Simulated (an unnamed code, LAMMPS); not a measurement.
# Liquid mixture of pyrrole and H2O at 300 K (194 atoms): a short ab initio trajectory, part 2 of 2

Aim: follow liquid mixture of pyrrole and H2O at 300 K (194 atoms) for a short time with forces from DFT, then look at structure and electrons in the last frame.

unnamed code; Kohn-Sham DFT, PBE+D4, PAW (set soft_2), plane waves.

The cell: 20 C, 5 N, 121 H and 48 O. The network of contacts between molecules at the start is that of the classical potential that made the cell. The density was typed from a rule of thumb and may lie off the real one at this temperature. Sampling is at Γ alone, for a cell whose shortest periodic width is 13 Å.

So far. Step 3 (Single point at the start): The r.m.s. force component of 0.65 eV/Å and the pressure of -1.1 GPa set the starting point.

## 4. Dynamics started at 300 K

Without a thermostat the total energy must stay constant, which tests forces and time step. The time step is 0.5 fs, short enough for the stretching of bonds to hydrogen.

input.yaml reads:

```yaml
crystal:
  lattice:
    - [12.62234, 0.0, 0.0]
    - [0.0, 12.62234, 0.0]
    - [0.0, 0.0, 12.62234]
  atoms:
    [... the 194 atom lines of step 3 ...]
kpoints:
  mp_grid: { grid: [1, 1, 1] }
hamiltonian:
  xc: pbe
  dispersion: d4
scf:
  occupations: { method: gaussian, width: 0.025 }
output:
  forces: true
  stress: true
md:
  timestep: 0.5
  n_steps: 190
  ensemble: nve
  temperature: 300
  initial_velocities: maxwell_boltzmann
  seed: 3389
```

Launch:

```bash
dft run input.yaml --threads 4 --pin off --max-ram 8192MiB --backend cpu --events-out ev --progress --plain --runs-dir out
```

Numbers of over 12 decimals in the logs are rounded to 6 here.

Output:

```text
Warning: md: disabling space-group detection — thermal motion breaks the input geometry's symmetry, so no spatial operation reduces the k-mesh or symmetrises the density; time reversal is kept, so that k and −k are solved as one point where they differ and the mesh holds both, and exact exchange and, on two spinor components, a DFT+U term hold to it where the run has them: [...]
Warning: output.stress: scf.convergence.dr2_threshold = 1e-7 eV (the SCF's general default) is looser than the 1.08e-8 eV advised for a printed stress (1e-10 eV for each atom of the cell: 194, of which 108 are counted). What an SCF threshold leaves in a stress goes as its square root, and in the free energy as the threshold itself, and one threshold admits the most on a small cell: [...]
Engine: dft, aarch64-unknown-linux-gnu
Pseudopotentials: kind: paw
Pseudopotential: C, paw, valence charge 4, recommended cutoff 420 eV (normal), C.paw
Pseudopotential: N, paw, valence charge 5, recommended cutoff 420 eV (normal), N.paw
Pseudopotential: H, paw, valence charge 1, recommended cutoff 420 eV (normal), H.paw
Pseudopotential: O, paw, valence charge 6, recommended cutoff 420 eV (normal), O.paw
Functional definition: PBE
  parameter kappa = 0.804
  parameter beta = 0.066725
  exchange = pbe_x(kappa = kappa, mu = beta*pi^2/3)
  correlation = pbe_c(beta = beta)
Crystal: 194 atoms, lattice volume = 2011.035 Å³
Basis set: ecut = 420 eV, 39127 PW (Γ), exchange–correlation on 180×180×180 points (8 copies of the dense FFT grid, shifted against one another)
Bands: 451, of which v1, the nominal top of the filled ones, is band 257 counted from 1 (256 counted from 0)
Symmetry: 1 space group operations
k-points: 1
Non-local potential: C, projectors of the file, l = 0: 2, l = 1: 2, l = 2: 1
Non-local potential: N, projectors of the file, l = 0: 2, l = 1: 2, l = 2: 1
Non-local potential: H, projectors of the file, l = 0: 2, l = 1: 1
Non-local potential: O, projectors of the file, l = 0: 2, l = 1: 2, l = 2: 1
PAW form: soft (Blöchl's): semilocal exchange-correlation on the pseudo side does not see the compensation charge
PAW one-centre angular grid: C, 110 points (default); XC on 64 Gauss nodes
PAW one-centre angular grid: N, 110 points (default); XC on 64 Gauss nodes
PAW one-centre angular grid: H, 110 points (default); XC on 64 Gauss nodes
PAW one-centre angular grid: O, 110 points (default); XC on 64 Gauss nodes
Initial density: superposition of atomic densities (neutral atoms: chi_scale 0, normalization atom), corrected by the library's trained network
Initial wavefunctions: pseudopotential atomic-orbital guess
Functional: x = pbe(κ = 0.804, μ = 0.219515), c = pbe(β = 0.066725)
[...]
md step    34: t =    17.00 fs  T =   338.7 K  F+E_penalty+E_count = -36120.58261859 eV  E_kin = 8.449626 eV  conserved = -36112.13299245 eV  P_inst = -0.0070 GPa  (4 SCF iters, 3 dispersion substeps)
[...]
md step   169: t =    84.50 fs  T =   374.3 K  F+E_penalty+E_count = -36121.47112958 eV  E_kin = 9.336658 eV  conserved = -36112.13447175 eV  P_inst = 0.7789 GPa  (4 SCF iters, 3 dispersion substeps)
md step   174: t =    87.00 fs  T =   371.1 K  F+E_penalty+E_count = -36121.39522226 eV  E_kin = 9.259093 eV  conserved = -36112.13612968 eV  P_inst = 1.4923 GPa  (4 SCF iters, 3 dispersion substeps)
md step   179: t =    89.50 fs  T =   360.6 K  F+E_penalty+E_count = -36121.12827875 eV  E_kin = 8.995169 eV  conserved = -36112.13310981 eV  P_inst = 1.1700 GPa  (4 SCF iters, 3 dispersion substeps)
md step   181: t =    90.50 fs  T =   361.9 K  F+E_penalty+E_count = -36121.16096468 eV  E_kin = 9.027302 eV  conserved = -36112.13366221 eV  P_inst = 0.8266 GPa  (4 SCF iters, 3 dispersion substeps)
[...]
Step cancelled. What follows is not a result of the run: it is the report of the last solve that finished, which converged after 4 SCF iterations.
Free energy (F): -36121.160965 eV
Harris-Foulkes:  -36121.160965 eV  (|F-HF|=3.11e-9)
Internal energy: -36121.160965 eV  (E = F + TS)
E sigma→0 (E₀):  -36121.160965 eV
Fermi energy:    0.745061 eV
--- Per-component energies (eV) ---
  E_band       = -4731.559345
  E_kinetic    = 12555.558562
  E_local      = -39968.149893  (includes V_loc(G=0)·N_el)
  E_nonlocal   = 3295.330428
  E_hartree    = 14440.293051
  E_xc         = -5845.277988
  E_vxc        = -7430.971136  (∫ρ·V_xc dr)
  E_paw        = -10307.795118  (= ΣΔE_a)
  E_vpaw       = -2063.880665  (= ΣTr[D̂ρ^β])
  E_aug_tail   = -0.027750  (compensation charges beyond the density's cutoff)
  E_ewald      = -10284.234589
  E_disp       = -6.857668  (pairwise vdW)
  E_smearing   = -0.000000  (= −TS)
  E_closure    = 0.000000  (closes the sum)
  Σ components = -36121.160965   (vs F -36121.160965, Δ=0.00e0)
--- Forces (eV/Å), atoms counted from 1 ---
  atom   1  C      0.03376829     0.58357501    -1.69268068
  atom   2  C     -0.23376149    -0.90970886     1.23272195
  atom   3  C     -0.06643243     0.97606931     2.12525911
  atom   4  N      0.40479830    -0.26776178    -0.99067239
  atom   5  C     -0.45669746    -0.70067547     0.38202666
  atom   6  H      0.98652328     0.64744283     1.25705156
  atom   7  H     -0.50031825    -0.54529921    -0.48786839
  atom   8  H      0.04143335     0.05976374    -1.22065563
[...]
atom  13  C      0.25435948    -0.37151633     0.32804103
  atom  14  N     -1.29220509     0.38567743    -0.39001391
[...]
atom 193  H      0.17272982    -0.99550267    -1.82100119
  atom 194  H      0.22647538     0.34359671    -0.35416421
  max |Σ_I F_I| component: 9.73e-5 eV/Å
--- Stress (GPa, compression-positive) ---
        0.790686       0.191077       0.157068
        0.191077       0.194878      -0.111480
        0.157068      -0.111480       0.048372
  P = ⅓ Tr σ = 0.3446 GPa (3.446 kbar)
End of that report.
Error: SIGTERM received: cancelled by the caller after 1 completed SCF iterations
```

It took 43 min on 4 threads of Arm Neoverse V2, shared host; peak memory 2.9 GiB.

The run stopped at its limit before the end that the input asks for; the steps made so far are sound.

The trajectory, sampled:

```csv
time (fs),T (K),potential (meV/atom),conserved (meV/atom)
0.0,300,0.0,0.00
6.0,314,-1.8,0.05
12.0,317,-2.1,0.06
18.0,335,-4.5,0.02
24.0,340,-5.1,0.02
30.0,315,-1.9,0.05
36.0,381,-10.4,0.00
42.0,349,-6.3,0.03
48.5,352,-6.7,0.04
54.5,349,-6.2,0.02
60.5,350,-6.4,0.03
66.5,396,-12.3,0.02
72.5,386,-11.0,0.02
78.5,376,-9.8,0.03
84.5,374,-9.5,0.02
90.5,362,-7.9,0.03
```

Mean square displacement from the first frame to the last: C 0.11 Å², N 0.12 Å², H 0.39 Å², O 0.31 Å².

Table of mean square displacement by time lag:

```csv
time lag (fs),C (Å²),H (Å²),N (Å²),O (Å²)
0.5,1.7e-5,2.1e-4,1.7e-5,1.7e-5
2.0,2.7e-4,0.00323,2.7e-4,2.6e-4
4.0,0.00104,0.0116,0.00104,0.00103
8.0,0.00361,0.0354,0.00365,0.00391
9.5,0.00477,0.0462,0.00482,0.00543
11.5,0.00637,0.0623,0.00640,0.00783
13.5,0.00794,0.0791,0.00790,0.0106
15.5,0.00939,0.0949,0.00923,0.0138
19.0,0.0116,0.120,0.0112,0.0202
21.0,0.0128,0.134,0.0122,0.0245
23.0,0.0141,0.149,0.0133,0.0291
24.5,0.0151,0.159,0.0141,0.0328
26.5,0.0165,0.171,0.0155,0.0380
30.5,0.0196,0.189,0.0189,0.0492
32.0,0.0209,0.194,0.0204,0.0536
34.0,0.0227,0.201,0.0225,0.0598
36.0,0.0246,0.206,0.0247,0.0661
38.0,0.0266,0.210,0.0269,0.0728
41.5,0.0302,0.218,0.0308,0.0850
43.5,0.0324,0.223,0.0330,0.0924
45.5,0.0348,0.229,0.0353,0.100
```

The drift taken off is the plain mean over atoms, not the centre of mass, so with hydrogen in the cell the heavy atoms' values at short lags are too large.

Over the second half of 90 fs the temperature averages 368 K with swings of 17 K r.m.s. The conserved energy stays within 0.08 meV/atom. From first frame to last H has the largest mean square displacement, 0.39 Å² at the end; the farthest move is 1.29 Å. The mean temperature of 368 K lies well off the 300 K of the input: without a thermostat, the energy that the start releases heats the cell. The run spans 0.09 ps, too short for its means to be equilibrium values.

## 5. Distances and neighbours late in the run

The g(r) is a mean over the second half; what follows it is taken at the last frame.

Bonds before and after, by the cutoffs listed below:

```csv
pair,bonds before,bonds after,mean before (Å),mean after (Å),spread before (Å),spread after (Å)
H-O,96,96,1.000,0.992,0.000,0.026
H-C,20,20,1.084,1.085,0.026,0.030
H-N,5,5,1.018,1.012,0.013,0.014
C-C,15,15,1.383,1.387,0.023,0.031
C-N,10,10,1.356,1.362,0.022,0.029
```

Density 0.991 g/cm³, 10.37 Å³ an atom.

Mean of 14 frames. Pair distribution functions g(r), in bins of 0.2 Å:

```csv
r (Å),total,H-H,H-O,H-C,H-N,O-O,O-C
0.90,3.02,0.00,9.70,0.00,1.09,0.00,0.00
1.10,2.09,0.00,3.88,5.60,5.30,0.00,0.00
1.30,0.38,0.02,0.00,0.00,0.00,0.00,0.00
1.50,0.86,1.56,0.21,0.00,0.00,0.00,0.00
1.70,0.63,0.59,1.30,0.00,0.00,0.00,0.00
1.90,0.44,0.26,1.08,0.01,0.00,0.00,0.00
2.10,0.73,0.77,0.50,1.29,2.54,0.00,0.00
2.30,0.97,1.24,0.19,1.78,0.66,0.00,0.00
2.50,0.69,1.37,0.19,0.41,0.20,0.69,0.00
2.70,0.80,1.04,0.44,0.41,0.24,3.18,0.00
2.90,0.81,0.78,0.99,0.32,0.53,2.17,0.03
3.10,0.99,0.83,1.52,0.66,0.55,1.06,0.35
3.30,1.25,0.91,1.72,1.56,1.92,0.81,0.86
3.50,1.08,1.04,1.29,0.80,0.85,0.95,1.25
3.70,1.03,1.08,1.12,0.79,0.83,1.04,0.89
3.90,1.06,1.19,1.01,0.86,1.26,1.15,0.81
4.10,1.07,1.15,0.98,1.01,1.21,1.10,1.08
4.30,1.00,1.10,0.94,0.96,0.70,1.17,0.85
4.50,1.02,0.99,1.02,0.99,0.66,1.27,1.18
4.70,0.96,0.92,0.98,1.10,0.66,1.09,0.83
4.90,1.01,0.99,1.02,1.06,0.88,1.10,0.98
5.10,0.96,0.95,0.94,0.87,1.06,1.06,1.18
5.30,0.99,0.96,1.02,1.04,0.98,0.91,1.00
5.50,0.95,0.95,0.93,1.06,1.06,0.90,0.74
5.70,0.93,0.91,0.95,0.91,0.98,0.86,1.06
5.90,1.03,1.03,1.04,0.95,1.15,0.76,1.11
6.10,1.00,1.04,0.96,1.02,1.23,0.86,1.10
```

Bonds by pair of elements; cutoffs follow the first minimum of g(r), held within bounds set by covalent radii, and pairs that aren't listed don't count as bonded:

```csv
pair A-B,cutoff (Å),bonds,mean length (Å),spread (Å),shortest (Å),B about A,A about B
H-O,1.21,96,0.992,0.026,0.933,0.793,2
H-C,1.34,20,1.08,0.03,1.04,0.165,1
H-N,1.27,5,1.01,0.014,0.984,0.041,1
C-C,1.85,15,1.39,0.031,1.35,1.5,1.5
C-N,1.79,10,1.36,0.029,1.30,0.5,2
```

How many atoms have how many bonded neighbours:

```csv
element,mean,1,2,3
C,3,0,0,20
H,1,121,0,0
N,3,0,0,5
O,2,0,48,0
```

Bond angles (no mean is given where the spread exceeds 20°):

```csv
angle,count,mean (°),spread (°)
H-O-H,48,102,6
C-C-H,30,128,5.1
C-N-H,10,125,3.7
H-C-N,10,118,1.9
C-C-N,10,107,1.8
```

Hydrogen bonds between water molecules (O–O under 3.5 Å, H–O···O angle under 30°):

```csv
hydrogen bonds to other water,molecules
0,0
1,2
2,5
3,22
4,19
```

Rings of the network by King's shortest-path rule, up to 12 atoms, one path for each pair of neighbours; H, halogens, alkali and alkaline-earth atoms are left out, and the last column divides by all other atoms, bonded or not:

```csv
ring size (atoms),rings,per network atom
5,5,0.068
```

Counting bonds as in the table, all C atoms have 3, all H atoms have 1, all N atoms have 3 and all O atoms have 2 bonded neighbours. The H-O-H angle averages 102° with a spread of 6°. The 48 water molecules hold 3.21 hydrogen bonds each to other water on average, with a mean O–O distance of 2.85 Å. All rings counted have 5 atoms.

## 6. Outcome

```
mean temperature, second half                                : 367.7 K
temperature swing, second half                               : 16.56 K
mean pressure, second half                                   : 0.3368 GPa
slope of the conserved energy against time, by least squares : 0.0313 meV/atom/ps
wall time of the 2 DFT runs                                  : 43 min
```

In words: Over the second half of 90 fs the temperature averages 368 K with swings of 17 K r.m.s. The conserved energy stays within 0.08 meV/atom. The mean temperature of 368 K lies well off the 300 K of the input: without a thermostat, the energy that the start releases heats the cell. The run spans 0.09 ps, too short for its means to be equilibrium values. Counting bonds as in the table, all C atoms have 3, all H atoms have 1, all N atoms have 3 and all O atoms have 2 bonded neighbours. The 48 water molecules hold 3.21 hydrogen bonds each to other water on average, with a mean O–O distance of 2.85 Å.

Caveats: The force components of 0.65 eV/Å r.m.s. come partly from thermal motion and partly from the difference between the classical potential and DFT, above all in bond lengths inside molecules. The network of contacts between molecules at the start is that of the classical potential that made the cell; DFT moved the atoms only locally, and no bond changed. The pressure of a single frame lacks the kinetic term.

[Logs are printed without paths, hosts, clocks, repeated set-up lines and the standing remarks that a program may print on its own settings, such as how far it seeks lower states.]

[Hosts, paths, dates, database ids (printed as entryN), source tags and the programs' standing remarks are cut or masked in the printed files.]
